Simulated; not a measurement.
# Quasi-harmonic thermodynamics of PN (hypothetical, Fm-3m), part 2 of 3

Wanted: α(T), C_P(T) and B(T) of PN (hypothetical) in the quasi-harmonic approximation. The crystal structure is hypothetical: it was made by swapping elements on a known structure type.

DFT PBE, scalar-relativistic, plane waves, PAW.

So far. Step 5 (A run with changed settings): The run ends at a pressure of 0.00 GPa. Step 6 (Tight relaxation): The residual pressure is -0.0010 GPa, small enough for phonons.

## Step 8: The quasi-harmonic study

Thermal expansion follows from how the free energy of the vibrations (and of the electrons in a metal) changes with strain, so the program makes strained cells, their phonons and a fit in one run.

input.yaml

```yaml
crystal:
  lattice:
    - [1.5385965437, 0.8883091287, 2.51251895]
    - [-1.5385965437, 0.8883091287, 2.51251895]
    - [0.0, -1.7766182573, 2.5125189501]
  atoms:
    - { symbol: P, position: [0.5, 0.5, 0.5] }
    - { symbol: "N", position: [0.0, 0.0, 0.0] }
kpoints:
  mp_grid: { grid: [16, 16, 16] }
hamiltonian:
  xc: pbe
scf:
  occupations: { method: gaussian, width: 0.02 }
output:
  eigenvalues: true
phonons:
  method: dfpt
  qmesh: [4, 4, 4]
  temperatures: { t_max: 1200.0, t_step: 50 }
  thermal_expansion: {}
```

Launch:

```sh
> dft run input.yaml --threads 4 --pin off --max-ram 8192MiB --backend cpu --events-out ev --progress --plain --runs-dir out
```

Numbers of over 12 decimals in the logs are rounded to 6 here.

Log:

```text
Warning: crystal.lattice misses the space group found at crystal.symmetry.tolerance 1.0e-5 in a digit that the deck types, which is why this is a warning: making the lattice exact moves one of its numbers by a whole unit of that number's last typed decimal, or more. The operation that it misses by the most changes a squared length by the fraction 9.87e-7. The run uses the lattice that is a stretch of the typed one, with no rotation, onto the one that keeps every operation to a double's rounding (on a very oblique basis the stretch itself rounds by more); the deck's lattice vector that moved farthest moved by 9.30e-7 Å. [rest of the remark cut]
The last accepted step is kept in <dir> (removed where the run ends without a failure and the disk answers)
Engine: dft, aarch64-unknown-linux-gnu
Pseudopotentials: kind: paw
Pseudopotential: P, paw, valence charge 5, recommended cutoff 420 eV (normal), P.paw
Pseudopotential: N, paw, valence charge 5, recommended cutoff 420 eV (normal), N.paw
Functional definition: PBE
  parameter kappa = 0.804
  parameter beta = 0.066725
  exchange = pbe_x(kappa = kappa, mu = beta*pi^2/3)
  correlation = pbe_c(beta = beta)
Crystal: 2 atoms, lattice volume = 20.604 Å³
Basis set: ecut = 487.2 eV, 531 PW (Γ), exchange–correlation on 48×48×48 points (8 copies of the dense FFT grid, shifted against one another)
Bands: 9, of which v1, the nominal top of the filled ones, is band 5 counted from 1 (4 counted from 0)
Symmetry: 48 space group operations
Space group: Fm-3m (ITA 225), of the structure as read, at distance tolerance 2.7e-5 Å
k-points: 145 of 4096
Non-local potential: P, projectors of the file, l = 0: 2, l = 1: 2, l = 2: 2
Non-local potential: N, projectors of the file, l = 0: 2, l = 1: 2, l = 2: 1
PAW form: soft (Blöchl's): semilocal exchange-correlation on the pseudo side does not see the compensation charge
PAW one-centre angular grid: P, 110 points (default); XC on 64 Gauss nodes
PAW one-centre angular grid: N, 110 points (default); XC on 64 Gauss nodes
Initial density: superposition of atomic densities (neutral atoms: chi_scale 0, normalization atom), corrected by the library's trained network
Initial wavefunctions: pseudopotential atomic-orbital guess
Functional: x = pbe(κ = 0.804, μ = 0.219515), c = pbe(β = 0.066725)
SCF iter   1: F=—  HF=-1137.397161 eV  |F-HF|=—  |Δ(HF+E_count)|=         —  Δρ=1.91e-3  dr2=3.29e-4  ethr=1.77e-3  ⟨swp⟩=6.3  Hψ=10394  notcnv=0
preconditioner: auto → none  [insulator: Δε(μ)=0.042 eV  Ē_g=12.840 eV  σ=0.020 eV  W_gap=0.50  n_scr=0 (ndim 8)  ℏωp=25.9 eV  f_vac=0.000  D(μ)=0.35/eV (n_scr^D=0)  ε∞_Penn≈5.1]
[...]
SCF converged after 6 iterations
Free energy (F): -1137.397326 eV
Harris-Foulkes:  -1137.397326 eV  (|F-HF|=6.82e-13)
Internal energy: -1137.397256 eV  (E = F + TS)
E sigma→0 (E₀):  -1137.397291 eV
Entropy (-TS):   -0.000069 eV (-0.035 meV/atom)
Fermi energy:    12.174146 eV
--- Per-component energies (eV) ---
  E_band       = 37.963069
  E_kinetic    = 195.672199
  E_local      = -179.294362  (includes V_loc(G=0)·N_el)
  E_nonlocal   = 80.136133
  E_hartree    = 51.313865
  E_xc         = -120.465726
  E_vxc        = -135.900701  (∫ρ·V_xc dr)
  E_paw        = -695.344510  (= ΣΔE_a)
  E_vpaw       = -25.277976  (= ΣTr[D̂ρ^β])
  E_aug_tail   = 0.000029  (compensation charges beyond the density's cutoff)
  E_ewald      = -469.414883
  E_smearing   = -0.000069  (= −TS)
  E_closure    = -0.000000  (closes the sum)
  Σ components = -1137.397326   (vs F -1137.397326, Δ=0.00e0)
--- Forces (eV/Å), atoms counted from 1 ---
  atom   1  P      0.00000000     0.00000000    -0.00000000
  atom   2  N      0.00000000    -0.00000000    -0.00000000
  max |Σ_I F_I| component: 5.29e-30 eV/Å
--- Stress (GPa, compression-positive) ---
        0.010968       0.000000       0.000000
       -0.000000       0.010968       0.000000
       -0.000000       0.000000       0.010968
  P = ⅓ Tr σ = 0.0110 GPa (0.110 kbar)
--- Band table (eV; the first three rows and the last of 145) ---
  k-point 0: bands = ["-7.7696", "7.3308", "8.5483", "8.5483", "8.5483", "17.2237", "17.2237", "17.2237", "19.8570"]
  k-point 1: bands = ["-7.6955", "6.6274", "8.5385", "8.5385", "9.1082", "16.9223", "16.9223", "16.9582", "19.8691"]
  k-point 2: bands = ["-7.4742", "5.4384", "8.5143", "8.5143", "9.8714", "16.2082", "16.2082", "16.3402", "19.9101"]
  k-point 144: bands = ["-3.2653", "1.3640", "3.4228", "3.4228", "10.9568", "13.4003", "17.7091", "17.7091", "21.6823"]
── thermal expansion: 3 new cells, 3 in all ──
thermal expansion: relaxation of cell 2
thermal expansion: relaxation of cell 3
── thermal expansion: 2 new cells, 5 in all ──
thermal expansion: relaxation of cell 4
thermal expansion: lower-state search of cell 4
thermal expansion: electrons of cell 4
thermal expansion: phonons of cell 4
WARN: thermal expansion: vibrations_at_or_below_zero in the phonons of 1 cell: 4
this run last wrote the structure of step 1 to <dir>
--- Relaxed structure (1 steps of the walk, 1 accepted, 0 SCFs on fresh bases) ---
  F+E_penalty+E_count = -1137.39732563 eV   max|allowed force component| = 2.613e-30 eV/Å
  atoms:
    - { symbol: P, position: [0.500000, 0.500000, 0.500000] }
    - { symbol: N, position: [0.0, 0.0, 0.0] }
--- Thermal expansion: 5 cells in 2 rounds, 0 GPa ---
  no lower state was reached at cell 4
  not told: vibrations stand at or below zero in cell 4 (2.312 modes a cell, the lowest at -562.8 cm⁻¹): the crystal is at no minimum there, or its k-points are too few: type the crystal that it becomes, another pressure, or a denser kpoints.mp_grid, in a new run
  vibrations_at_or_below_zero in the phonons of 1 cell: 4
Error: vibrations stand at or below zero in cell 4 (2.312 modes a cell, the lowest at -562.8 cm⁻¹): the crystal is at no minimum there, or its k-points are too few: type the crystal that it becomes, another pressure, or a denser kpoints.mp_grid, in a new run
```

Wall time 4.1 min (4 threads of Arm Neoverse V2, shared host); peak memory 2.3 GiB.

The run ended with an error.

The program's message: “vibrations stand at or below zero in cell 4 (2.312 modes a cell, the lowest at -562.8 cm⁻¹): the crystal is at no minimum there, or its k-points are too few: type the crystal that it becomes, another …”

## Step 9: The quasi-harmonic study

Thermal expansion follows from how the free energy of the vibrations (and of the electrons in a metal) changes with strain, so the program makes strained cells, their phonons and a fit in one run.

input.yaml is that of step 8.

Log:

```text
Warning: crystal.lattice misses the space group found at crystal.symmetry.tolerance 1.0e-5 in a digit that the deck types, which is why this is a warning: making the lattice exact moves one of its numbers by a whole unit of that number's last typed decimal, or more. The operation that it misses by the most changes a squared length by the fraction 9.87e-7. The run uses the lattice that is a stretch of the typed one, with no rotation, onto the one that keeps every operation to a double's rounding (on a very oblique basis the stretch itself rounds by more); the deck's lattice vector that moved farthest moved by 9.30e-7 Å. [rest of the remark cut]
The last accepted step is kept in <dir> (removed where the run ends without a failure and the disk answers)
Engine: dft, aarch64-unknown-linux-gnu
Pseudopotentials: kind: paw
Pseudopotential: P, paw, valence charge 5, recommended cutoff 420 eV (normal), P.paw
Pseudopotential: N, paw, valence charge 5, recommended cutoff 420 eV (normal), N.paw
Functional definition: PBE
  parameter kappa = 0.804
  parameter beta = 0.066725
  exchange = pbe_x(kappa = kappa, mu = beta*pi^2/3)
  correlation = pbe_c(beta = beta)
Crystal: 2 atoms, lattice volume = 20.604 Å³
Basis set: ecut = 487.2 eV, 531 PW (Γ), exchange–correlation on 48×48×48 points (8 copies of the dense FFT grid, shifted against one another)
Bands: 9, of which v1, the nominal top of the filled ones, is band 5 counted from 1 (4 counted from 0)
Symmetry: 48 space group operations
Space group: Fm-3m (ITA 225), of the structure as read, at distance tolerance 2.7e-5 Å
k-points: 145 of 4096
Non-local potential: P, projectors of the file, l = 0: 2, l = 1: 2, l = 2: 2
Non-local potential: N, projectors of the file, l = 0: 2, l = 1: 2, l = 2: 1
PAW form: soft (Blöchl's): semilocal exchange-correlation on the pseudo side does not see the compensation charge
PAW one-centre angular grid: P, 110 points (default); XC on 64 Gauss nodes
PAW one-centre angular grid: N, 110 points (default); XC on 64 Gauss nodes
Initial density: superposition of atomic densities (neutral atoms: chi_scale 0, normalization atom), corrected by the library's trained network
Initial wavefunctions: pseudopotential atomic-orbital guess
Functional: x = pbe(κ = 0.804, μ = 0.219515), c = pbe(β = 0.066725)
SCF iter   1: F=—  HF=-1137.397161 eV  |F-HF|=—  |Δ(HF+E_count)|=         —  Δρ=1.91e-3  dr2=3.29e-4  ethr=1.77e-3  ⟨swp⟩=6.3  Hψ=10394  notcnv=0
preconditioner: auto → none  [insulator: Δε(μ)=0.042 eV  Ē_g=12.840 eV  σ=0.020 eV  W_gap=0.50  n_scr=0 (ndim 8)  ℏωp=25.9 eV  f_vac=0.000  D(μ)=0.35/eV (n_scr^D=0)  ε∞_Penn≈5.1]
[...]
SCF converged after 6 iterations
Free energy (F): -1137.397326 eV
Harris-Foulkes:  -1137.397326 eV  (|F-HF|=6.82e-13)
Internal energy: -1137.397256 eV  (E = F + TS)
E sigma→0 (E₀):  -1137.397291 eV
Entropy (-TS):   -0.000069 eV (-0.035 meV/atom)
Fermi energy:    12.174146 eV
--- Per-component energies (eV) ---
  E_band       = 37.963069
  E_kinetic    = 195.672199
  E_local      = -179.294362  (includes V_loc(G=0)·N_el)
  E_nonlocal   = 80.136133
  E_hartree    = 51.313865
  E_xc         = -120.465726
  E_vxc        = -135.900701  (∫ρ·V_xc dr)
  E_paw        = -695.344510  (= ΣΔE_a)
  E_vpaw       = -25.277976  (= ΣTr[D̂ρ^β])
  E_aug_tail   = 0.000029  (compensation charges beyond the density's cutoff)
  E_ewald      = -469.414883
  E_smearing   = -0.000069  (= −TS)
  E_closure    = -0.000000  (closes the sum)
  Σ components = -1137.397326   (vs F -1137.397326, Δ=0.00e0)
--- Forces (eV/Å), atoms counted from 1 ---
  atom   1  P      0.00000000     0.00000000    -0.00000000
  atom   2  N      0.00000000    -0.00000000    -0.00000000
  max |Σ_I F_I| component: 5.29e-30 eV/Å
--- Stress (GPa, compression-positive) ---
        0.010968       0.000000       0.000000
       -0.000000       0.010968       0.000000
       -0.000000       0.000000       0.010968
  P = ⅓ Tr σ = 0.0110 GPa (0.110 kbar)
--- Band table (eV; the first three rows and the last of 145) ---
  k-point 0: bands = ["-7.7696", "7.3308", "8.5483", "8.5483", "8.5483", "17.2237", "17.2237", "17.2237", "19.8570"]
  k-point 1: bands = ["-7.6955", "6.6274", "8.5385", "8.5385", "9.1082", "16.9223", "16.9223", "16.9582", "19.8691"]
  k-point 2: bands = ["-7.4742", "5.4384", "8.5143", "8.5143", "9.8714", "16.2082", "16.2082", "16.3402", "19.9101"]
  k-point 144: bands = ["-3.2653", "1.3640", "3.4228", "3.4228", "10.9568", "13.4003", "17.7091", "17.7091", "21.6823"]
── thermal expansion: 3 new cells, 3 in all ──
thermal expansion: relaxation of cell 2
thermal expansion: relaxation of cell 3
── thermal expansion: 2 new cells, 5 in all ──
thermal expansion: relaxation of cell 4
thermal expansion: lower-state search of cell 4
thermal expansion: electrons of cell 4
thermal expansion: phonons of cell 4
WARN: thermal expansion: vibrations_at_or_below_zero in the phonons of 1 cell: 4
this run last wrote the structure of step 1 to <dir>
--- Relaxed structure (1 steps of the walk, 1 accepted, 0 SCFs on fresh bases) ---
  F+E_penalty+E_count = -1137.39732563 eV   max|allowed force component| = 2.613e-30 eV/Å
  atoms:
    - { symbol: P, position: [0.500000, 0.500000, 0.500000] }
    - { symbol: N, position: [0.0, 0.0, 0.0] }
--- Thermal expansion: 5 cells in 2 rounds, 0 GPa ---
  no lower state was reached at cell 4
  not told: vibrations stand at or below zero in cell 4 (2.312 modes a cell, the lowest at -562.8 cm⁻¹): the crystal is at no minimum there, or its k-points are too few: type the crystal that it becomes, another pressure, or a denser kpoints.mp_grid, in a new run
  vibrations_at_or_below_zero in the phonons of 1 cell: 4
Error: vibrations stand at or below zero in cell 4 (2.312 modes a cell, the lowest at -562.8 cm⁻¹): the crystal is at no minimum there, or its k-points are too few: type the crystal that it becomes, another pressure, or a denser kpoints.mp_grid, in a new run
```

Elapsed: 4.1 min, on 4 threads; peak memory 2.3 GiB.

The run ended with an error.

The program's message: “vibrations stand at or below zero in cell 4 (2.312 modes a cell, the lowest at -562.8 cm⁻¹): the crystal is at no minimum there, or its k-points are too few: type the crystal that it becomes, another …”

(Part 2 of 3 ends here.)

[Logs are printed without paths, hosts, clocks, repeated set-up lines and the standing remarks that a program may print on its own settings, such as how far it seeks lower states.]

[Hosts, paths, dates, database ids (printed as entryN), source tags and the programs' standing remarks are cut or masked in the printed files.]

[A step with changed settings may run another functional than the one named; its input shows which.]

[Pressures of single members of a volume series are the stress at the run's cutoff; with an incomplete basis they can lie off −dE/dV of the same runs, and they are not shown converged.]
